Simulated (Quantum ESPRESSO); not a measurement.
# 1T-SnS2, 1 layer: a series in biaxial strain, part 3 of 6

What law, if any, do the results for 1T-SnS2, 1 layer follow against biaxial strain?

Quantum ESPRESSO 7.5; plane-wave DFT, PBE, GBRV ultrasoft pseudopotentials.

So far. Step 2 (Relaxing cell and ions of the reference):  The last row is no step: it is a fresh SCF in the final cell with a new plane-wave basis, +5 meV from the row before. Step 3 (Relaxation with pw.x, -4 %): The relaxation lowers the energy by 10 meV an atom.

## 5. Potential by pp.x, -4 %

plot_num = 11 writes the bare and Hartree potential, from which vacuum levels or, in a crystal, the mean potential are read.

m0.pot.in reads:

```
&inputpp
  prefix = 'm0.scf'
  outdir = './out'
  filplot = 'm0.pot.dat'
  plot_num = 11
/
```

Command:

```sh
$ OMP_NUM_THREADS=1 mpirun -n 4 pp.x -in m0.pot.in > m0.pot.out
```

Log:

```text
[banner, memory and clock lines left out]
Program POST-PROC v.7.5 starts

          URL

     ./out/m0.scf.save/

     IMPORTANT: XC functional enforced from input :
     Exchange-correlation= PBE
                           (   1   4   3   4   0   0   0)
     Any further DFT definition will be discarded
     Please, verify this is what you really want

     negative rho (up, down):  3.618E-05 0.000E+00

     Calling punch_plot, plot_num =  11
     Writing data to file  m0.pot.dat
     Message from routine chdens:
     namelist plot not found or invalid, exiting
```

The job ended after 1.7 s (4 MPI ranks of Intel Xeon at 2.70GHz, shared host; peak memory 0.09 GiB).

Read from the output:

| Item | Value |
| --- | --- |
| slope of the potential above | 8.22e-5 eV/Å |
| upper vacuum line continued to the top atoms, over the valence top | 6.404 eV |
| slope of the potential below | -5.93e-5 eV/Å |
| lower vacuum line continued to the bottom atoms, over the valence top | 6.404 eV |
| vacuum level at the upper face over the valence top of the mesh | 6.405 eV |
| vacuum level at the lower face over the valence top of the mesh | 6.405 eV |

Electrostatic potential energy of an electron; zero at the highest filled level of the SCF mesh. Table of potential energy, planar mean by z:

```csv
z (Å),"potential energy, planar mean (eV)"
0.0,6.40
0.5,6.40
1.0,6.40
1.5,6.40
2.0,6.40
2.5,6.40
3.0,6.40
3.5,6.40
4.0,6.40
4.5,6.38
5.0,6.29
5.5,5.84
6.0,3.66
6.5,-4.63
7.0,-9.39
7.5,-4.70
8.0,-10.0
8.5,-13.4
9.0,-7.26
9.5,-6.12
10.0,-9.21
10.5,-0.684
11.0,4.88
11.5,6.09
12.0,6.34
12.5,6.39
13.0,6.40
13.5,6.40
14.0,6.40
14.5,6.40
15.0,6.40
15.5,6.40
16.0,6.40
16.5,6.40
```

## 6. Band structure, -4 %

Bands along a path place the edges.

m0.bands.in reads:

```
&control
  prefix = 'm0.bands'
  outdir = './out'
  pseudo_dir = './pseudo'
  calculation = 'bands'
/
&system
  ibrav = 0
  nat = 3
  ntyp = 2
  ecutwfc = 40
  ecutrho = 200
  occupations = 'smearing'
  smearing = 'fd'
  degauss = 0.002
  nbnd = 19
/
&electrons
  conv_thr = 1e-07
  mixing_beta = 0.4
  electron_maxstep = 120
  mixing_mode = 'plain'
/
ATOMIC_SPECIES
  S   32.0600  s_pbe_v1.4.uspp.F.UPF
  Sn  118.7100  sn_pbe_v1.4.uspp.F.UPF
CELL_PARAMETERS angstrom
  3.53160185088000 0.00000000000000 0.00000000000000
  -1.76580092544000 3.05845691904000 0.00000000000000
  0.00000000000000 0.00000000000000 16.81516684300000
ATOMIC_POSITIONS crystal
  S   0.666666666700 0.333333333300 0.408644675900
  Sn  0.000000000000 0.000000000000 0.500000000000
  S   0.333333333300 0.666666666700 0.591355324100
K_POINTS crystal_b
4
  0.0000000000 0.0000000000 0.0000000000 12
  0.5000000000 0.0000000000 0.0000000000 12
  0.3333333333 0.3333333333 0.0000000000 12
  0.0000000000 0.0000000000 0.0000000000 1
```

Command:

```sh
$ cp -r out/m0.scf.save out/m0.bands.save
$ cp out/m0.scf.xml out/m0.bands.xml
$ OMP_NUM_THREADS=1 mpirun -n 4 pw.x -nk 4 -in m0.bands.in > m0.bands.out
```

Log:

```text
[banner, memory and clock lines left out]
Program PWSCF v.7.5 starts

          URL

     Atomic positions and unit cell read from directory:
     ./out/m0.bands.save/

     Message from routine setup:
     using ibrav=0 with symmetry is DISCOURAGED, use correct ibrav instead

     G-vector sticks info

     bravais-lattice index     =            0
     lattice parameter (alat)  =       6.6738  a.u.
     unit-cell volume          =    1225.6653 (a.u.)^3
     number of atoms/cell      =            3
     number of atomic types    =            2
     number of electrons       =        26.00
     number of Kohn-Sham states=           19
     kinetic-energy cutoff     =      40.0000  Ry
     charge density cutoff     =     200.0000  Ry
     Exchange-correlation=  SLA  PW   PBX  PBC
                           (   1   4   3   4   0   0   0)

     celldm(1)=   6.673760  celldm(2)=   0.000000  celldm(3)=   0.000000
     celldm(4)=   0.000000  celldm(5)=   0.000000  celldm(6)=   0.000000

     crystal axes: (cart. coord. in units of alat)
               a(1) = (   1.000000   0.000000   0.000000 )
               a(2) = (  -0.500000   0.866025   0.000000 )
               a(3) = (   0.000000   0.000000   4.761343 )

     reciprocal axes: (cart. coord. in units 2 pi/alat)
               b(1) = (  1.000000  0.577350 -0.000000 )
               b(2) = (  0.000000  1.154701  0.000000 )
               b(3) = (  0.000000 -0.000000  0.210025 )

     PseudoPot. # 1 for S  read from file:
     ./pseudo/s_pbe_v1.4.uspp.F.UPF
     Pseudo is Ultrasoft + core correction, Zval =  6.0
     Generated by new atomic code, or converted to UPF format
     Using radial grid of  907 points,  6 beta functions with:
                l(1) =   0
                l(2) =   0
                l(3) =   1
                l(4) =   1
                l(5) =   2
                l(6) =   2
     Q(r) pseudized with  8 coefficients,  rinner =    1.300   1.300   1.300
                                                       1.300   1.300

     PseudoPot. # 2 for Sn read from file:
     ./pseudo/sn_pbe_v1.4.uspp.F.UPF
     Pseudo is Ultrasoft + core correction, Zval = 14.0
     Generated by new atomic code, or converted to UPF format
     Using radial grid of  891 points,  6 beta functions with:
                l(1) =   0
                l(2) =   0
                l(3) =   1
                l(4) =   1
                l(5) =   2
                l(6) =   2
     Q(r) pseudized with  8 coefficients,  rinner =    1.350   1.350   1.350
                                                       1.350   1.350

     atomic species   valence    mass     pseudopotential
     S                 6.00    32.06000     S ( 1.00)
     Sn               14.00   118.71000     Sn( 1.00)

     12 Sym. Ops., with inversion, found

   Cartesian axes

     site n.     atom                  positions (alat units)
         1        S      tau(   1) = (   0.5000000   0.2886751   1.9456974  )
         2        Sn     tau(   2) = (   0.0000000   0.0000000   2.3806714  )
         3        S      tau(   3) = (  -0.0000000   0.5773503   2.8156454  )

     number of k points=    37  Fermi-Dirac smearing, width (Ry)=  0.0020
                       cart. coord. in units 2pi/alat
        k(    1) = (   0.0000000   0.0000000   0.0000000), wk =   0.0540541
        k(    2) = (   0.0416667   0.0240563   0.0000000), wk =   0.0540541
        k(    3) = (   0.0833333   0.0481125   0.0000000), wk =   0.0540541
        k(    4) = (   0.1250000   0.0721688   0.0000000), wk =   0.0540541
        k(    5) = (   0.1666667   0.0962250   0.0000000), wk =   0.0540541
        k(    6) = (   0.2083333   0.1202813   0.0000000), wk =   0.0540541
        k(    7) = (   0.2500000   0.1443376   0.0000000), wk =   0.0540541
        k(    8) = (   0.2916667   0.1683938   0.0000000), wk =   0.0540541
        k(    9) = (   0.3333333   0.1924501   0.0000000), wk =   0.0540541
        k(   10) = (   0.3750000   0.2165064   0.0000000), wk =   0.0540541
        k(   11) = (   0.4166667   0.2405626   0.0000000), wk =   0.0540541
        k(   12) = (   0.4583333   0.2646189   0.0000000), wk =   0.0540541
        k(   13) = (   0.5000000   0.2886751   0.0000000), wk =   0.0540541
        k(   14) = (   0.4861111   0.3127314   0.0000000), wk =   0.0540541
        k(   15) = (   0.4722222   0.3367877   0.0000000), wk =   0.0540541
        k(   16) = (   0.4583333   0.3608439   0.0000000), wk =   0.0540541
        k(   17) = (   0.4444444   0.3849002   0.0000000), wk =   0.0540541
        k(   18) = (   0.4305556   0.4089564   0.0000000), wk =   0.0540541
        k(   19) = (   0.4166667   0.4330127   0.0000000), wk =   0.0540541
        k(   20) = (   0.4027778   0.4570690   0.0000000), wk =   0.0540541
        k(   21) = (   0.3888889   0.4811252   0.0000000), wk =   0.0540541
        k(   22) = (   0.3750000   0.5051815   0.0000000), wk =   0.0540541
        k(   23) = (   0.3611111   0.5292377   0.0000000), wk =   0.0540541
        k(   24) = (   0.3472222   0.5532940   0.0000000), wk =   0.0540541
        k(   25) = (   0.3333333   0.5773503   0.0000000), wk =   0.0540541
        k(   26) = (   0.3055556   0.5292377   0.0000000), wk =   0.0540541
        k(   27) = (   0.2777778   0.4811252   0.0000000), wk =   0.0540541
        k(   28) = (   0.2500000   0.4330127   0.0000000), wk =   0.0540541
        k(   29) = (   0.2222222   0.3849002   0.0000000), wk =   0.0540541
        k(   30) = (   0.1944444   0.3367877   0.0000000), wk =   0.0540541
        k(   31) = (   0.1666667   0.2886751   0.0000000), wk =   0.0540541
        k(   32) = (   0.1388889   0.2405626   0.0000000), wk =   0.0540541
        k(   33) = (   0.1111111   0.1924501   0.0000000), wk =   0.0540541
        k(   34) = (   0.0833333   0.1443376   0.0000000), wk =   0.0540541
        k(   35) = (   0.0555556   0.0962250   0.0000000), wk =   0.0540541
        k(   36) = (   0.0277778   0.0481125   0.0000000), wk =   0.0540541
        k(   37) = (   0.0000000   0.0000000   0.0000000), wk =   0.0540541

     Dense  grid:    58307 G-vectors     FFT dimensions: (  32,  32, 144)

     Smooth grid:    42013 G-vectors     FFT dimensions: (  27,  27, 128)

     The potential is recalculated from file :
     ./out/m0.bands.save/charge-density

     negative rho (up, down):  3.618E-05 0.000E+00
     Starting wfcs are   17 randomized atomic wfcs +    2 random wfcs

     Band Structure Calculation
     Davidson diagonalization with overlap

     ethr =  3.85E-10,  avg # of iterations = 61.1

     End of band structure calculation

          k = 0.0000 0.0000 0.0000 (  5295 PWs)   bands (ev):

   -22.5840 -22.5840 -22.5166 -22.4841 -22.4841 -15.5640 -13.7945  -7.1044
[...]
4.4862   4.7417   4.8831

          k = 0.1667 0.0962 0.0000 (  5249 PWs)   bands (ev):

   -22.6019 -22.5605 -22.5052 -22.4974 -22.4856 -15.2255 -13.5307  -7.0956
    -3.7777  -2.9534  -2.7147  -2.6333  -1.5825   1.5939   3.2391   4.1803
     4.6789   4.8531   5.1356

          k = 0.2083 0.1203 0.0000 (  5256 PWs)   bands (ev):

   -22.6120 -22.5501 -22.5121 -22.4898 -22.4854 -15.0404 -13.3991  -7.1470
    -4.3642  -3.2570  -2.8685  -2.7553  -1.6335   1.4002   3.2812   4.4151
     4.8439   5.0073   5.4388

          k = 0.2500 0.1443 0.0000 (  5210 PWs)   bands (ev):

   -22.6235 -22.5401 -22.5201 -22.4838 -22.4803 -14.8206 -13.2560  -7.2683
    -4.8888  -3.6218  -3.0946  -2.6800  -1.6964   1.1000   3.3232   4.4578
     4.9535   5.1957   5.6840

          k = 0.2917 0.1684 0.0000 (  5208 PWs)   bands (ev):

   -22.6356 -22.5321 -22.5276 -22.4803 -22.4707 -14.5718 -13.1139  -7.4786
    -5.3288  -3.9076  -3.3008  -2.6021  -1.7630   0.7726   3.3154   4.3768
     5.0027   5.2663   5.7053

          k = 0.3333 0.1925 0.0000 (  5230 PWs)   bands (ev):

   -22.6473 -22.5343 -22.5268 -22.4747 -22.4617 -14.3028 -12.9886  -7.7612
    -5.6899  -4.0842  -3.4793  -2.5398  -1.8263   0.4647   3.2600   4.2555
     5.0057   5.0933   5.9613

          k = 0.3750 0.2165 0.0000 (  5242 PWs)   bands (ev):

   -22.6576 -22.5397 -22.5240 -22.4682 -22.4540 -14.0271 -12.8982  -8.0644
    -5.9869  -4.1566  -3.6239  -2.5031  -1.8808   0.2053   3.1850   4.1513
     4.8504   4.9833   6.3406

          k = 0.4167 0.2406 0.0000 (  5248 PWs)   bands (ev):

   -22.6657 -22.5437 -22.5227 -22.4622 -22.4480 -13.7666 -12.8579  -8.3279
    -6.2186  -4.1587  -3.7301  -2.4933  -1.9226   0.0129   3.1158   4.0998
     4.6087   4.9542   6.7888

          k = 0.4583 0.2646 0.0000 (  5252 PWs)   bands (ev):

   -22.6707 -22.5462 -22.5223 -22.4582 -22.4443 -13.5598 -12.8660  -8.5046
    -6.3690  -4.1350  -3.7950  -2.4997  -1.9486  -0.1035   3.0686   4.1159
     4.4010   4.9318   7.2824

          k = 0.5000 0.2887 0.0000 (  5246 PWs)   bands (ev):

   -22.6725 -22.5470 -22.5222 -22.4567 -22.4430 -13.4740 -12.8822  -8.5665
    -6.4214  -4.1222  -3.8168  -2.5048  -1.9575  -0.1421   3.0519   4.1659
     4.2847   4.9236   7.7068

          k = 0.4861 0.3127 0.0000 (  5250 PWs)   bands (ev):

   -22.6717 -22.5466 -22.5229 -22.4572 -22.4431 -13.4686 -12.8800  -8.5664
    -6.4136  -4.1248  -3.8616  -2.5009  -1.9892  -0.1055   3.0921   4.1797
     4.3071   4.8986   7.7139

          k = 0.4722 0.3368 0.0000 (  5242 PWs)   bands (ev):

   -22.6694 -22.5454 -22.5250 -22.4585 -22.4433 -13.4525 -12.8735  -8.5662
    -6.3904  -4.1335  -3.9864  -2.4914  -2.0782  -0.0042   3.2046   4.2239
     4.3707   4.8328   7.7351

          k = 0.4583 0.3608 0.0000 (  5234 PWs)   bands (ev):

   -22.6656 -22.5434 -22.5284 -22.4607 -22.4436 -13.4260 -12.8634  -8.5667
    -6.3518  -4.1688  -4.1518  -2.4804  -2.2088   0.1406   3.3660   4.3065
     4.4499   4.7675   7.7692

          k = 0.4444 0.3849 0.0000 (  5226 PWs)   bands (ev):

   -22.6604 -22.5406 -22.5332 -22.4636 -22.4440 -13.3898 -12.8506  -8.5688
    -6.2981  -4.3839  -4.1854  -2.4711  -2.3594   0.3032   3.5422   4.4416
     4.4425   4.8240   7.8138

          k = 0.4306 0.4090 0.0000 (  5242 PWs)   bands (ev):

   -22.6541 -22.5391 -22.5371 -22.4673 -22.4446 -13.3446 -12.8364  -8.5737
    -6.2297  -4.6100  -4.2420  -2.5071  -2.4655   0.4604   3.6997   4.3376
     4.6401   5.0319   7.8647

          k = 0.4167 0.4330 0.0000 (  5232 PWs)   bands (ev):

   -22.6469 -22.5459 -22.5329 -22.4714 -22.4452 -13.2916 -12.8226  -8.5828
    -6.1471  -4.8302  -4.3289  -2.6317  -2.4651   0.5952   3.8223   4.2171
     4.8947   5.3224   7.9126

          k = 0.4028 0.4571 0.0000 (  5230 PWs)   bands (ev):

   -22.6389 -22.5536 -22.5282 -22.4760 -22.4459 -13.2321 -12.8115  -8.5967
    -6.0510  -5.0312  -4.4496  -2.7193  -2.4714   0.6980   3.9123   4.1115
     5.1772   5.6710   7.9387

          k = 0.3889 0.4811 0.0000 (  5234 PWs)   bands (ev):

   -22.6305 -22.5619 -22.5229 -22.4808 -22.4466 -13.1678 -12.8059  -8.6156
    -5.9424  -5.2032  -4.6000  -2.7654  -2.4859   0.7666   3.9764   4.0324
     5.4516   6.0623   7.9154

          k = 0.3750 0.5052 0.0000 (  5234 PWs)   bands (ev):

   -22.6218 -22.5706 -22.5173 -22.4859 -22.4473 -13.1005 -12.8090  -8.6379
    -5.8235  -5.3399  -4.7692  -2.7739  -2.5103   0.8047   3.9839   4.0179
     5.6829   6.4761   7.8628

          k = 0.3611 0.5292 0.0000 (  5216 PWs)   bands (ev):

   -22.6131 -22.5793 -22.5116 -22.4910 -22.4479 -13.0325 -12.8242  -8.6605
    -5.6983  -5.4377  -4.9414  -2.7524  -2.5457   0.8203   3.9657   4.0368
     5.8444   6.8795   7.8403

          k = 0.3472 0.5533 0.0000 (  5233 PWs)   bands (ev):

   -22.6046 -22.5880 -22.5061 -22.4961 -22.4483 -12.9661 -12.8549  -8.6783
    -5.5800  -5.4962  -5.0927  -2.7090  -2.5928   0.8231   3.9742   4.0322
     5.9292   7.2056   7.8526

          k = 0.3333 0.5774 0.0000 (  5241 PWs)   bands (ev):

   -22.5963 -22.5963 -22.5010 -22.5010 -22.4485 -12.9040 -12.9040  -8.6856
    -5.5176  -5.5176  -5.1650  -2.6510  -2.6510   0.8222   4.0042   4.0042
     5.9523   7.3290   7.8716

          k = 0.3056 0.5292 0.0000 (  5223 PWs)   bands (ev):

   -22.6110 -22.5811 -22.5098 -22.4932 -22.4477 -13.0640 -12.8035  -8.6462
    -5.6610  -5.4659  -4.9465  -2.7916  -2.5143   0.8365   3.8944   4.1054
     5.8952   7.1257   7.6004

          k = 0.2778 0.4811 0.0000 (  5217 PWs)   bands (ev):

   -22.6220 -22.5682 -22.5170 -22.4898 -22.4461 -13.3037 -12.7512  -8.5125
    -5.7906  -5.3255  -4.5875  -2.9346  -2.3814   0.8930   3.7645   4.2228
     5.7658   6.8536   7.2134

          k = 0.2500 0.4330 0.0000 (  5235 PWs)   bands (ev):

   -22.6285 -22.5579 -22.5218 -22.4897 -22.4455 -13.6033 -12.7606  -8.2854
    -5.7819  -5.1446  -4.1998  -3.0283  -2.2807   0.9911   3.6820   4.3117
     5.5911   6.6203   6.7580

          k = 0.2222 0.3849 0.0000 (  5247 PWs)   bands (ev):

   -22.6301 -22.5507 -22.5239 -22.4912 -22.4483 -13.9342 -12.8331  -7.9926
    -5.6177  -4.9636  -3.8110  -3.0176  -2.2285   1.1175   3.6899   4.3312
     5.3894   6.3212   6.3839

          k = 0.1944 0.3368 0.0000 (  5239 PWs)   bands (ev):

   -22.6274 -22.5472 -22.5232 -22.4926 -22.4550 -14.2690 -12.9578  -7.6803
    -5.3050  -4.7874  -3.4480  -2.8752  -2.2213   1.2587   3.7940   4.2552
     5.1478   6.0004   6.0963

          k = 0.1667 0.2887 0.0000 (  5233 PWs)   bands (ev):

   -22.6211 -22.5477 -22.5198 -22.4931 -22.4651 -14.5866 -13.1159  -7.4050
    -4.8640  -4.5672  -3.1482  -2.6262  -2.2300   1.4069   3.9576   4.0896
     4.8489   5.7921   5.8435

          k = 0.1389 0.2406 0.0000 (  5247 PWs)   bands (ev):

   -22.6128 -22.5519 -22.5139 -22.4933 -22.4765 -14.8719 -13.2864  -7.2138
    -4.3217  -4.2396  -2.9639  -2.3282  -2.1994   1.5531   3.8784   4.0706
     4.5762   5.4896   5.6578

          k = 0.1111 0.1925 0.0000 (  5227 PWs)   bands (ev):

   -22.6039 -22.5590 -22.5064 -22.4963 -22.4842 -15.1149 -13.4506  -7.1162
    -3.7848  -3.7113  -2.9165  -2.0970  -2.0397   1.6646   3.6949   3.9111
     4.5098   5.2000   5.3203

          k = 0.0833 0.1443 0.0000 (  5243 PWs)   bands (ev):

   -22.5958 -22.5676 -22.5040 -22.4982 -22.4855 -15.3090 -13.5930  -7.0858
    -3.2383  -3.0907  -2.9345  -1.9638  -1.8041   1.6643   3.5596   3.6369
     4.4928   4.9371   4.9617

          k = 0.0556 0.0962 0.0000 (  5253 PWs)   bands (ev):

   -22.5894 -22.5759 -22.5109 -22.4910 -22.4849 -15.4500 -13.7025  -7.0886
    -3.0144  -2.6708  -2.4742  -1.8351  -1.6468   1.4987   3.1393   3.7612
     4.3576   4.7119   4.7233

          k = 0.0278 0.0481 0.0000 (  5265 PWs)   bands (ev):

   -22.5854 -22.5818 -22.5152 -22.4859 -22.4843 -15.5354 -13.7712  -7.0994
    -3.0531  -2.1880  -2.0779  -1.6893  -1.5815   1.2599   2.7504   3.9892
     4.1963   4.5282   4.6295

          k = 0.0000 0.0000 0.0000 (  5295 PWs)   bands (ev):

   -22.5840 -22.5840 -22.5166 -22.4841 -22.4841 -15.5640 -13.7945  -7.1044
    -3.0677  -1.9689  -1.9689  -1.5865  -1.5865   1.1428   2.5828   4.1355
     4.1355   4.4224   4.6035

     XML data file, pseudopotentials, collected wavefunctions

                                        0.00s GPU  (     579 calls)
```

The job ended after 20 s (4 MPI ranks; peak memory 0.33 GiB).

Band numbers count within the set of bands kept for display. Electronic bands along the path, in eV, zero at the highest filled level of the SCF mesh; v1 is the highest filled band, c1 the lowest empty one:

```csv
point,v4,v3,v2,v1,c1,c2,c3,c4
Γ,-0.42,-0.42,-0.04,-0.04,2.69,4.13,5.68,5.68
halfway,-2.07,-1.55,-1.13,-0.15,2.65,4.87,6.01,6.50
M,-2.57,-2.27,-0.96,-0.41,1.41,4.60,5.71,5.83
halfway,-3.28,-2.78,-1.08,-0.92,2.14,5.37,5.77,6.44
K,-3.97,-3.62,-1.10,-1.10,2.37,5.55,5.55,7.50
halfway,-3.02,-1.60,-1.08,-0.68,2.96,5.51,5.64,6.40
Γ,-0.42,-0.42,-0.04,-0.04,2.69,4.13,5.68,5.68
```

Along this path the valence top lies near Γ and the conduction bottom at M.

(Part 3 of 6 ends here.)

[Logs are printed without paths, hosts, clocks, repeated set-up lines and the standing remarks that a program may print on its own settings, such as how far it seeks lower states.]

[Hosts, paths, dates, database ids (printed as entryN), source tags and the programs' standing remarks are cut or masked in the printed files.]

[Maps of the electrostatic potential energy from the unnamed code leave out the sawtooth potential of an applied field or a dipole correction, so their vacuum need not be flat; planar profiles and work functions include it.]
